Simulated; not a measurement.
# Is the response still linear at 0.3 V/Å? 2H-WSSe bilayer, 3R (AB)

The dipole of a slab grows in proportion to a weak field along its normal. Does the weak-field slope carry to a strong field?

How it was computed: unnamed code, plane waves with PAW datasets (the program's set soft_2), PBE-D4; atoms held at their relaxed places, 18 Å of vacuum, dipole correction, cell area 8.97 Å², 18×18 k-points, smearing 0.02585 eV. Without field the slab has a gap of 1.07 eV.

```
  run  field (V/Å)  dipole (e·Å)
run 1        −0.05      −0.09158
run 2         0.00      −0.06492
run 3         0.05      −0.03825
run 4         0.10      −0.01158
run 5         0.30             ?
```

**Question.** What value belongs in the row marked “?”, and how far can the other rows tell?

A least-squares line through the 4 rows shown has slope 0.533340 and intercept −0.064916; no row lies more than 0.00001 e·Å off it. A perfect conductor with that slope would be 180.95 × 0.53334 / 8.97 = 10.76 Å thick. At 0.30 it gives 0.533340 × 0.30 + (−0.064916) = 0.09509 e·Å, beyond the rows fitted. Rounding and scatter of the rows alone allow about ±0.00002 e·Å there.

The run itself gives 0.09528 e·Å: a miss of +0.00019 e·Å. That is under 1 % of the induced dipole, so the response is still linear.

**Limits.** Ions are held, so this is the electronic response. Of the series that stay linear within 1 %, this collection keeps about one in seven, and it keeps all that bend. Spin-orbit coupling is left out, which changes the bands of elements this heavy.

Measured cost of this study's runs, whether or not they are used above (WSeS, 6 atoms), all on 4 threads of Arm Neoverse V1, shared host:

| run | level | k-mesh | cutoff | runs | wall time |
| --- | --- | --- | --- | --- | --- |
| cell relaxation | PBE-D4 | 12×12×1 | 420 eV | 1 | 1.7 min |
| SCF, bands and DOS | PBE-D4 | 18×18×1 | 420 eV | 2 | 36 to 39 s each |
| SCF and bands | PBE-D4 | 18×18×1 | 420 eV | 4 | 25 to 26 s each |
| SCF | LDA | 6×6×1 | 420 eV | 2 | 3.7 s each |
| SCF | PBE | 6×6×1 | 420 eV | 2 | 3.6 s each |
| SCF | r2SCAN | 6×6×1 | 500 eV | 2 | 8.3 to 9.1 s each |
| SCF | HSE06 | 6×6×1 | 420 eV | 2 | 43 s each |

[Logs are printed without paths, hosts, clocks, repeated set-up lines and the standing remarks that a program may print on its own settings, such as how far it seeks lower states.]
